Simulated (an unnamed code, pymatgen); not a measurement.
# An unknown phase: cell and symmetry from its lines

The list is the powder pattern of one crystalline phase, taken with neutrons of λ = 1 Å. Its formula is NaHI2. Its calculated density is 3.08 g/cm³.

Calculated pattern (pymatgen): kinematic powder neutron diffraction, constant wavelength, bound coherent scattering lengths of natural elements, Lorentz factor 1/(sin² θ cos θ), nuclear scattering alone, no thermal factor. In this Laue class inequivalent planes fall at the same angle; a line is named by one strong member, which may differ between radiations. Listed are lines of intensity 0.5 or more between 0° and 40°, the first 20.

2θ in degrees (relative intensity): 8.111 (46), 13.677 (1.5), 14.462 (11), 16.262 (16), 17.259 (19), 19.096 (100), 23.321 (46), 23.325 (24), 24.498 (0.7), 24.733 (31), 25.627 (0.6), 27.553 (3.0), 28.567 (32), 29.162 (7.0), 30.317 (41), 30.501 (10), 32.864 (3.1), 33.041 (1.2), 33.220 (24), 34.081 (2.2)

**Task.** Index the lines, give the cell and say what the absences tell of the space group.

A cell with hexagonal axes accounts for every line: 1/d² = 4(h² + hk + k²)/(3a²) + l²/c². Least squares over the listed lines gives 4/(3a²) = 0.054486 and 1/c² = 0.002223 Å⁻².

| 2θ (°) | 1/d² obs | hkl | 1/d² calc |
| --- | --- | --- | --- |
| 8.111 | 0.02001 | 003 | 0.02000 |
| 13.677 | 0.05671 | 101 | 0.05671 |
| 14.462 | 0.06337 | 012 | 0.06338 |
| 16.262 | 0.08002 | 006 | 0.08002 |
| 17.259 | 0.09005 | 104 | 0.09005 |
| 19.096 | 0.11006 | 015 | 0.11005 |
| 23.321 | 0.16340 | 107 | 0.16340 |
| 23.325 | 0.16345 | 110 | 0.16346 |
| 24.498 | 0.18005 | 009 | 0.18004 |
| 24.733 | 0.18347 | 113 | 0.18346 |
| 25.627 | 0.19674 | 018 | 0.19674 |
| 27.553 | 0.22683 | 202 | 0.22683 |
| 28.567 | 0.24348 | 116 | 0.24348 |
| 29.162 | 0.25351 | 024 | 0.25351 |
| 30.317 | 0.27351 | 205 | 0.27351 |
| 30.501 | 0.27676 | 1 0 10 | 0.27676 |
| 32.864 | 0.32008 | 0 0 12 | 0.32008 |
| 33.041 | 0.32344 | 0 1 11 | 0.32344 |
| 33.220 | 0.32685 | 027 | 0.32686 |
| 34.081 | 0.34351 | 119 | 0.34350 |

Cell: a = 4.9468 Å, c = 21.2106 Å; volume 449.5 Å³.

All indices obey -h+k+l=3n, so the lattice is rhombohedrally centred (R). The space group sets no further condition on zones or rows. Absences alone leave R3, R-3, R32, R3m and R-3m; intensities must choose among them.

Z = ρV/(1.6605 M) = 3.08 × 449.5/(1.6605 × 277.81) = 3.00, so Z = 3.

Structure used (NaHI2, R-3m (no. 166)):

```
site  atom    x    y       z
  6c     I  2/3  1/3  0.9238
  3a    Na    0    0       0
  3b     H  2/3  1/3     5/6
```

A made-up structure: cell and coordinates come from a PBE relaxation of a made-up starting structure.

Wall times of the underlying runs (NaHI2), all on 4 threads of Arm Neoverse N1, shared host:

| program | run | level | atoms | k-mesh | cutoff | wall time |
| --- | --- | --- | --- | --- | --- | --- |
| pymatgen | neutron powder pattern | – | – | – | – | 2.1 s |
| unnamed code | cell relaxation | PBE | 4 | 7×7×7 | 420 eV | 28 s |

[Logs are printed without paths, hosts, clocks, repeated set-up lines and the standing remarks that a program may print on its own settings, such as how far it seeks lower states.]

[A formula made up here can match a known compound.]
